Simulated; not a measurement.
# Offsets and T(E) for GaN/AlN, part 2 of 3

Is the second crystal in GaN/AlN a barrier for electrons, for holes, or both? The lead is GaN zinc blende(001) and the layer set into it AlN zinc blende(001), on a common net of side 3.217 Å (+0.0 % and +3.4 % against typed lattice constants near PBE's). Layer spacings come from each crystal relaxed along the normal on that net, and the joins take bond lengths estimated from both crystals. The first steps treat the bulk crystals alone. PBEsol has lattice constants of its own, so the true strain differs. A measured valence offset exists (0.60 eV, GaN higher) and is compared at the end.

PBEsol DFT, plane waves, PAW files (the session's first sound run).

So far, slowest decay in the lead, at its filling level (Å⁻¹): step 6 (transmission through the layer, stack GaN 16 / AlN 2 …) 0.122.

**8. T(E) of the stack, stack GaN 16 / AlN 8, barrier thickness 8.36 Å**

System of this step: GaN (16) / AlN (8). The cell holds 24 atoms: 12 N, 8 Ga and 4 Al. Its edges and angles: a = 3.217 Å, b = 3.217 Å, c = 26.099 Å, α = 90.0°, β = 90.0°, γ = 90.0°. Regions: 0: GaN, 16 atoms (8 N and 8 Ga); 1: AlN, 8 atoms (4 N and 4 Al). The structure's axis is c.

The input, input.yaml:

```yaml
crystal:
  lattice:
    - [3.217, 0.0, 0.0]
    - [0.0, 3.217, 0.0]
    - [0.0, 0.0, 26.0992415273]
  atoms:
    - { symbol: "N", position: [0.5, 0.0, 0.0] }
    - { symbol: Ga, position: [0.5, 0.5, 0.0425407244] }
    - { symbol: "N", position: [0.0, 0.5, 0.0850814489] }
    - { symbol: Ga, position: [0.0, 0.0, 0.1276221733] }
    - { symbol: "N", position: [0.5, 0.0, 0.1701628977] }
    - { symbol: Ga, position: [0.5, 0.5, 0.2127036222] }
    - { symbol: "N", position: [0.0, 0.5, 0.2552443466] }
    - { symbol: Ga, position: [0.0, 0.0, 0.2977850711] }
    - { symbol: "N", position: [0.5, 0.0, 0.3403257955] }
    - { symbol: Ga, position: [0.5, 0.5, 0.3828665199] }
    - { symbol: "N", position: [0.0, 0.5, 0.4254072444] }
    - { symbol: Ga, position: [0.0, 0.0, 0.4679479688] }
    - { symbol: "N", position: [0.5, 0.0, 0.5104886932] }
    - { symbol: Ga, position: [0.5, 0.5, 0.5530294177] }
    - { symbol: "N", position: [0.0, 0.5, 0.5955701421] }
    - { symbol: Ga, position: [0.0, 0.0, 0.6381108666] }
    - { symbol: "N", position: [0.5, 0.0, 0.6796967438] }
    - { symbol: Al, position: [0.5, 0.5, 0.7196119339] }
    - { symbol: "N", position: [0.0, 0.5, 0.759527124] }
    - { symbol: Al, position: [0.0, 0.0, 0.7994423141] }
    - { symbol: "N", position: [0.5, 0.0, 0.8393575042] }
    - { symbol: Al, position: [0.5, 0.5, 0.8792726943] }
    - { symbol: "N", position: [0.0, 0.5, 0.9191878844] }
    - { symbol: Al, position: [0.0, 0.0, 0.9591030745] }
kpoints:
  mp_grid: { grid: [8, 8, 1] }
scf:
  occupations: { method: fixed }
  max_iter: 120
hamiltonian:
  xc: pbesol
output:
  eigenvalues: true
  transmission:
    leads: [[7, 9]]
    kpoints: [[0.0, 0.0]]
    e_range: [-1.5, 3.6]
    de: 0.06
  write_potential: true
  write_density: true
  volumetric_format: npy
```

The run is started by

```sh
$ dft run input.yaml --threads 4 --pin off --max-ram 10240MiB --backend cpu --events-out ev --progress --plain --runs-dir out
```

Run time: 25 s. Hardware: 4 threads of Arm Neoverse V2, shared host; peak memory 1.2 GiB.

At the listed wavevectors the lead's channels close after +0.12 eV and open again at +1.74 eV (grid energies). At +1.94 eV, 0.2 eV over the upper of these grid energies, the mean transmission is 0.060, and at -0.08 eV it is 0.16. In the worse lead the potential repeats within 1.3 meV, which the program lets pass.

**9. Transmission through the layer, stack GaN 16 / AlN 10, barrier thickness 10.44 Å**

System of this step: GaN (16) / AlN (10). The cell holds 26 atoms: 13 N, 8 Ga and 5 Al. Its edges and angles: a = 3.217 Å, b = 3.217 Å, c = 28.274 Å, α = 86.7°, β = 86.7°, γ = 90.0°. Regions: 0: GaN, 16 atoms (8 N and 8 Ga); 1: AlN, 10 atoms (5 N and 5 Al). The structure's axis is c.

The input, input.yaml:

```yaml
crystal:
  lattice:
    - [3.217, 0.0, 0.0]
    - [0.0, 3.217, 0.0]
    - [1.6085, 1.6085, 28.1827539017]
  atoms:
    - { symbol: "N", position: [0.5, 0.0, 0.0] }
    - { symbol: Ga, position: [0.4803021265, 0.4803021265, 0.039395747] }
    - { symbol: "N", position: [-0.039395747, 0.460604253, 0.078791494] }
    - { symbol: Ga, position: [-0.0590936205, -0.0590936205, 0.1181872409] }
    - { symbol: "N", position: [0.421208506, -0.078791494, 0.1575829879] }
    - { symbol: Ga, position: [0.4015106326, 0.4015106326, 0.1969787349] }
    - { symbol: "N", position: [-0.1181872409, 0.3818127591, 0.2363744819] }
    - { symbol: Ga, position: [-0.1378851144, -0.1378851144, 0.2757702288] }
    - { symbol: "N", position: [0.3424170121, -0.1575829879, 0.3151659758] }
    - { symbol: Ga, position: [0.3227191386, 0.3227191386, 0.3545617228] }
    - { symbol: "N", position: [-0.1969787349, 0.3030212651, 0.3939574698] }
    - { symbol: Ga, position: [-0.2166766084, -0.2166766084, 0.4333532167] }
    - { symbol: "N", position: [0.2636255181, -0.2363744819, 0.4727489637] }
    - { symbol: Ga, position: [0.2439276446, 0.2439276446, 0.5121447107] }
    - { symbol: "N", position: [-0.2757702288, 0.2242297712, 0.5515404577] }
    - { symbol: Ga, position: [-0.2954681023, -0.2954681023, 0.5909362047] }
    - { symbol: "N", position: [0.1852761525, -0.3147238475, 0.629447695] }
    - { symbol: Al, position: [0.1667939951, 0.1667939951, 0.6664120098] }
    - { symbol: "N", position: [-0.3516881623, 0.1483118377, 0.7033763246] }
    - { symbol: Al, position: [-0.3701703197, -0.3701703197, 0.7403406394] }
    - { symbol: "N", position: [0.1113475229, -0.3886524771, 0.7773049542] }
    - { symbol: Al, position: [0.0928653655, 0.0928653655, 0.814269269] }
    - { symbol: "N", position: [-0.4256167919, 0.0743832081, 0.8512335838] }
    - { symbol: Al, position: [-0.4440989493, -0.4440989493, 0.8881978986] }
    - { symbol: "N", position: [0.0374188933, -0.4625811067, 0.9251622134] }
    - { symbol: Al, position: [0.0189367359, 0.0189367359, 0.9621265282] }
kpoints:
  mp_grid: { grid: [8, 8, 1] }
scf:
  occupations: { method: fixed }
  max_iter: 120
hamiltonian:
  xc: pbesol
output:
  eigenvalues: true
  transmission:
    leads: [[7, 9]]
    kpoints: [[0.0, 0.0]]
    e_range: [-1.5, 3.6]
    de: 0.06
  write_potential: true
  write_density: true
  volumetric_format: npy
```

Elapsed: 39 s, on 4 threads; peak memory 1.5 GiB.

At the listed wavevectors the lead's channels close after +0.12 eV and open again at +1.80 eV (grid energies). At +2.00 eV, 0.2 eV over the upper of these grid energies, the mean transmission is 0.026, and at -0.08 eV it is 0.081. In the worse lead the potential repeats within 1.2 meV, which the program lets pass.

**10. Transmission through the layer, stack GaN 16 / AlN 12, barrier thickness 12.53 Å**

System of this step: GaN (16) / AlN (12). The cell holds 28 atoms: 14 N, 8 Ga and 6 Al. Cell: a = 3.217 Å, b = 3.217 Å, c = 30.266 Å, α = 90.0°, β = 90.0°, γ = 90.0°. Regions: 0: GaN, 16 atoms (8 N and 8 Ga); 1: AlN, 12 atoms (6 N and 6 Al). The structure's axis is c.

The input, input.yaml:

```yaml
crystal:
  lattice:
    - [3.217, 0.0, 0.0]
    - [0.0, 3.217, 0.0]
    - [0.0, 0.0, 30.266266276]
  atoms:
    - { symbol: "N", position: [0.5, 0.0, 0.0] }
    - { symbol: Ga, position: [0.5, 0.5, 0.0366837664] }
    - { symbol: "N", position: [0.0, 0.5, 0.0733675328] }
    - { symbol: Ga, position: [0.0, 0.0, 0.1100512992] }
    - { symbol: "N", position: [0.5, 0.0, 0.1467350656] }
    - { symbol: Ga, position: [0.5, 0.5, 0.183418832] }
    - { symbol: "N", position: [0.0, 0.5, 0.2201025984] }
    - { symbol: Ga, position: [0.0, 0.0, 0.2567863648] }
    - { symbol: "N", position: [0.5, 0.0, 0.2934701312] }
    - { symbol: Ga, position: [0.5, 0.5, 0.3301538976] }
    - { symbol: "N", position: [0.0, 0.5, 0.366837664] }
    - { symbol: Ga, position: [0.0, 0.0, 0.4035214304] }
    - { symbol: "N", position: [0.5, 0.0, 0.4402051968] }
    - { symbol: Ga, position: [0.5, 0.5, 0.4768889632] }
    - { symbol: "N", position: [0.0, 0.5, 0.5135727296] }
    - { symbol: Ga, position: [0.0, 0.0, 0.550256496] }
    - { symbol: "N", position: [0.5, 0.0, 0.5861168775] }
    - { symbol: Al, position: [0.5, 0.5, 0.6205365901] }
    - { symbol: "N", position: [0.0, 0.5, 0.6549563027] }
    - { symbol: Al, position: [0.0, 0.0, 0.6893760153] }
    - { symbol: "N", position: [0.5, 0.0, 0.7237957279] }
    - { symbol: Al, position: [0.5, 0.5, 0.7582154405] }
    - { symbol: "N", position: [0.0, 0.5, 0.7926351532] }
    - { symbol: Al, position: [0.0, 0.0, 0.8270548658] }
    - { symbol: "N", position: [0.5, 0.0, 0.8614745784] }
    - { symbol: Al, position: [0.5, 0.5, 0.895894291] }
    - { symbol: "N", position: [0.0, 0.5, 0.9303140036] }
    - { symbol: Al, position: [0.0, 0.0, 0.9647337162] }
kpoints:
  mp_grid: { grid: [8, 8, 1] }
scf:
  occupations: { method: fixed }
  max_iter: 120
hamiltonian:
  xc: pbesol
output:
  eigenvalues: true
  dos: { projected: true, e_range: [-5, 7], de: 0.05 }
  transmission:
    leads: [[7, 9]]
    kpoints: [[0.0, 0.0]]
    e_range: [-1.5, 3.6]
    de: 0.06
  write_potential: true
  write_density: true
  volumetric_format: npy
checkpoint:
  write: b12.run
  compress: false
  write_wavefunctions: false
```

The job ended after 36 s (4 threads; peak memory 1.4 GiB; 2.3 min of CPU time).

At the listed wavevectors the lead's channels close after +0.18 eV and open again at +1.80 eV (grid energies). At +2.00 eV, 0.2 eV over the upper of these grid energies, the mean transmission is 0.011, and at -0.02 eV it is 0.033. In the worse lead the potential repeats within 1.1 meV, which the program lets pass.

**11. Comparing the runs**

Times are for 4 threads of Arm Neoverse V2, shared host. The runs compared:

```tsv
no.	barrier thickness (Å)	potential step in the lower lead (meV)	time	memory (GiB)
1	2.11	1.3	20 s	0.97
2	4.19	1.5	18 s	0.97
3	8.36	1.3	25 s	1.2
4	10.44	1.2	39 s	1.5
5	12.53	1.1	36 s	1.4
```

The runs together. Table of transmission, mean over the listed wavevectors by energy, zero at the highest filled level on the SCF mesh:

```tsv
energy (eV)	2.11	4.19	8.36	10.44	12.53
-1.5000	2.29	2.13	2.42	2.54	2.77
-1.2600	2.24	1.75	2.70	2.33	2.20
-1.1400	2.21	1.58	2.11	2.72	2.24
-1.0200	2.17	1.42	1.17	1.66	2.69
-0.7800	2.07	1.16	0.488	0.401	0.384
-0.4800	1.86	0.898	0.288	0.188	0.130
-0.2400	1.50	0.712	0.209	0.116	0.0656
0.0000	0.649	0.435	0.125	0.0617	0.0303
0.2400	0	0	0	0	0
0.4800	0	0	0	0	0
0.7200	0	0	0	0	0
1.0200	0	0	0	0	0
1.2600	0	0	0	0	0
1.5000	0	0	0	0	0
1.7400	0.558	0.151	0.00375	0	0
1.9800	0.789	0.431	0.0703	0.0242	0.0102
2.2200	0.846	0.554	0.131	0.0493	0.0249
2.5200	0.874	0.646	0.227	0.0426	0.0149
2.6400	0.878	0.674	0.765	0.179	0.0625
2.7600	0.875	0.699	0.280	0.195	0.0948
3.0000	0.654	0.741	0.398	0.302	0.195
3.2400	1.53	1.12	1.44	0.626	0.484
3.4800	1.79	1.58	1.67	1.44	1.58
```

**12. Aligning the bands**

This step: Band offsets by the line-up of averaged potentials, PBEsol DFT, plane waves, PAW files.

The middles of both crystals in the thickest stack are taken as bulk-like. The averaged potential there ties each bulk run's band edges to one scale.

The input, align.yaml:

```yaml
offset:
  left: { bulk: { run: GaN.run }, window: [6.094, 10.535], period: 2.2206 }
  right: { bulk: { run: AlN.run }, window: [21.399, 25.566], period: 2.0835 }
  interface: { run: b12.run, axis: 3 }
```

The run is started by

```sh
$ dft align-bands align.yaml -- --threads 4 --pin off
```

Elapsed: 0.07 s, on 4 threads.

Numbers from this step:

```yaml
valence_band_offset: -0.7450 eV
conduction_band_offset: 0.4723 eV
line_up_of_the_mean_potentials: 0.03982 eV
climb_of_the_potential_across_the_left_window: -0.001769 eV
climb_of_the_potential_across_the_right_window: -0.002247 eV
```

The valence offset is -0.74 eV. Inside the windows the averaged potential varies by 0.0024 eV at most, within the program's limit of 0.03 eV. By hand: the valence edge lies +4.327 eV from the mean potential in the first crystal and +3.542 eV in the second, and the means differ by +0.040 eV across the join, so the offset is (+3.542) − (+4.327) + (+0.040) = -0.745 eV.

**13. The alignment as a diagram**

This step: Band alignment, PBEsol DFT, plane waves, PAW files.

No new run: the edges on one scale.

The band alignment (eV, zero at the valence edge of the left side):

```tsv
	conduction bottom	valence top
GaN (PBEsol)	1.57	0.00
AlN (PBEsol)	2.04	-0.74
```

**14. Relaxation**

This step: PBEsol DFT, plane waves, PAW files.

The stack is relaxed at a fixed cell, since the spacings at the joins were only estimated. The total length stays as laid. The atoms in the middle of the lead are held.

Edit input.yaml of step 10 so:

```diff
@@ -41,16 +41,7 @@
   xc: pbesol
+relax:
+  f_tol: 0.03
+  max_steps: 40
+  constraints: [{ sites: [2, 3, 4, 5, 6, 7, 8, 9, 10, 11, 12, 13] }]
 output:
-  eigenvalues: true
-  dos: { projected: true, e_range: [-5, 7], de: 0.05 }
-  transmission:
-    leads: [[7, 9]]
-    kpoints: [[0.0, 0.0]]
-    e_range: [-1.5, 3.6]
-    de: 0.06
-  write_potential: true
-  write_density: true
-  volumetric_format: npy
-checkpoint:
-  write: b12.run
-  compress: false
-  write_wavefunctions: false
+  forces: true
```

The run is started by

```sh
$ dft run input.yaml --threads 4 --pin off --max-ram 10240MiB --backend cpu --events-out ev --progress --plain --runs-dir out
```

The job ended after 57 s (4 threads; peak memory 1.4 GiB; 3.7 min of CPU time).

The steps of the relaxation:

```tsv
step	energy less that of the first step (eV)	largest force component (eV/Å)
1	0.0000	0.5236
2	-0.0135	0.2410
3	-0.0168	0.0050
4	-0.0168	0.0050
```

The run keeps the 4 symmetry operations that it works with, so distortions that break them were not tested.

The atoms that moved most (Å):

```tsv
atom	dx	dy	dz	length
N17	0.000	0.000	0.037	0.037
Al18	0.000	0.000	0.025	0.025
N27	0.000	0.000	0.025	0.025
Al26	0.000	0.000	0.025	0.025
N25	0.000	0.000	0.024	0.024
Al24	0.000	0.000	0.024	0.024
N23	0.000	0.000	0.024	0.024
Al22	0.000	0.000	0.023	0.023
```

Final coordinates:

```xyz
28
Lattice="3.2170 0.0000 0.0000 0.0000 3.2170 0.0000 0.0000 0.0000 30.2663" Properties=species:S:1:pos:R:3 pbc="T T T"
N     1.6085    0.0000   -0.0136
Ga    1.6085    1.6085    1.1070
N     0.0000    1.6085    2.2206
Ga    0.0000    0.0000    3.3308
N     1.6085    0.0000    4.4411
Ga    1.6085    1.6085    5.5514
N     0.0000    1.6085    6.6617
Ga    0.0000    0.0000    7.7720
N     1.6085    0.0000    8.8822
Ga    1.6085    1.6085    9.9925
N     0.0000    1.6085   11.1028
Ga    0.0000    0.0000   12.2131
N     1.6085    0.0000   13.3234
Ga    1.6085    1.6085   14.4336
N     0.0000    1.6085   15.5434
Ga    0.0000    0.0000   16.6565
N     1.6085    0.0000   17.7765
Al    1.6085    1.6085   18.8066
N     0.0000    1.6085   19.8457
Al    0.0000    0.0000   20.8877
N     1.6085    0.0000   21.9296
Al    1.6085    1.6085   22.9715
N     0.0000    1.6085   24.0136
Al    0.0000    0.0000   25.0557
N     1.6085    0.0000   26.0979
Al    1.6085    1.6085   27.1401
N     0.0000    1.6085   28.1824
Al    0.0000    0.0000   29.2220
```

This step gave:

```yaml
free_energy: -38417.8479 eV
fermi_energy: 8.449 eV
```

The largest force component on a free atom ends at 0.0050 eV/Å.

**15. T(E) with relaxed joins, stack GaN 16 / AlN 12, barrier thickness 12.53 Å**

This step: PBEsol DFT, plane waves, PAW files; ballistic transmission by layer matching, the first crystal as both leads.

T(E) again on the relaxed positions.

The input, input.yaml:

```yaml
crystal:
  lattice:
    - [3.217, 0.0, 0.0]
    - [0.0, 3.217, 0.0]
    - [0.0, 0.0, 30.266266276]
  atoms:
    - { symbol: "N", position: [0.5, 0.0, -0.0004483051] }
    - { symbol: Ga, position: [0.5, 0.5, 0.0365759183] }
    - { symbol: "N", position: [0.0, 0.5, 0.0733675328] }
    - { symbol: Ga, position: [0.0, 0.0, 0.1100512992] }
    - { symbol: "N", position: [0.5, 0.0, 0.1467350656] }
    - { symbol: Ga, position: [0.5, 0.5, 0.183418832] }
    - { symbol: "N", position: [0.0, 0.5, 0.2201025984] }
    - { symbol: Ga, position: [0.0, 0.0, 0.2567863648] }
    - { symbol: "N", position: [0.5, 0.0, 0.2934701312] }
    - { symbol: Ga, position: [0.5, 0.5, 0.3301538976] }
    - { symbol: "N", position: [0.0, 0.5, 0.366837664] }
    - { symbol: Ga, position: [0.0, 0.0, 0.4035214304] }
    - { symbol: "N", position: [0.5, 0.0, 0.4402051968] }
    - { symbol: Ga, position: [0.5, 0.5, 0.4768889632] }
    - { symbol: "N", position: [0.0, 0.5, 0.5135568734] }
    - { symbol: Ga, position: [0.0, 0.0, 0.5503307948] }
    - { symbol: "N", position: [0.5, 0.0, 0.5873375428] }
    - { symbol: Al, position: [0.5, 0.5, 0.6213718047] }
    - { symbol: "N", position: [0.0, 0.5, 0.6557036892] }
    - { symbol: Al, position: [0.0, 0.0, 0.6901297402] }
    - { symbol: "N", position: [0.5, 0.0, 0.7245562668] }
    - { symbol: Al, position: [0.5, 0.5, 0.7589816561] }
    - { symbol: "N", position: [0.0, 0.5, 0.7934121894] }
    - { symbol: Al, position: [0.0, 0.0, 0.8278436418] }
    - { symbol: "N", position: [0.5, 0.0, 0.8622758732] }
    - { symbol: Al, position: [0.5, 0.5, 0.8967102728] }
    - { symbol: "N", position: [0.0, 0.5, 0.9311481209] }
    - { symbol: Al, position: [0.0, 0.0, 0.9654978504] }
kpoints:
  mp_grid: { grid: [8, 8, 1] }
scf:
  occupations: { method: fixed }
  max_iter: 120
hamiltonian:
  xc: pbesol
output:
  eigenvalues: true
  dos: null
  transmission:
    leads: [[7, 9]]
    kpoints: [[0.0, 0.0]]
    e_range: [-1.5, 3.6]
    de: 0.06
  write_potential: true
  write_density: true
  volumetric_format: npy
checkpoint:
  write: relaxed.run
  compress: false
  write_wavefunctions: false
```

The job ended after 33 s (4 threads; peak memory 1.4 GiB).

This step gave:

```
free energy                      : -38417.8477 eV
gap on the k-mesh                : 2.018 eV
potential step in the lower lead : 0.4 meV
```

One spin. Table of transmission, mean over the listed wavevectors by energy, zero at the highest filled level on the SCF mesh:

```tsv
energy (eV)	transmission, mean over the listed wavevectors
-1.50	2.40
-1.32	2.80
-1.14	2.40
-0.96	2.48
-0.90	2.83
-0.78	1.20
-0.60	0.385
-0.42	0.199
-0.24	0.113
-0.12	0.0775
0.00	0.0482
0.06	0.0331
0.24	0
0.42	0
0.60	0
0.78	0
0.96	0
1.14	0
1.32	0
1.50	0
1.68	0
1.86	0.00405
2.04	0.00981
2.22	0.0169
2.34	0.0233
2.52	0.0408
2.64	0.834
2.70	0.0261
2.88	0.0668
3.06	0.104
3.24	0.540
3.42	1.24
3.60	1.65
```

At the listed wavevectors the lead's channels close after +0.12 eV and open again at +1.74 eV (grid energies). At +1.94 eV, 0.2 eV over the upper of these grid energies, the mean transmission is 0.0065, and at -0.08 eV it is 0.068. In the worse lead the potential repeats within 0.4 meV, which the program lets pass.

[end of part 2 of 3]

[Logs are printed without paths, hosts, clocks, repeated set-up lines and the standing remarks that a program may print on its own settings, such as how far it seeks lower states.]

[Hosts, paths, dates, database ids (printed as entryN), source tags and the programs' standing remarks are cut or masked in the printed files.]
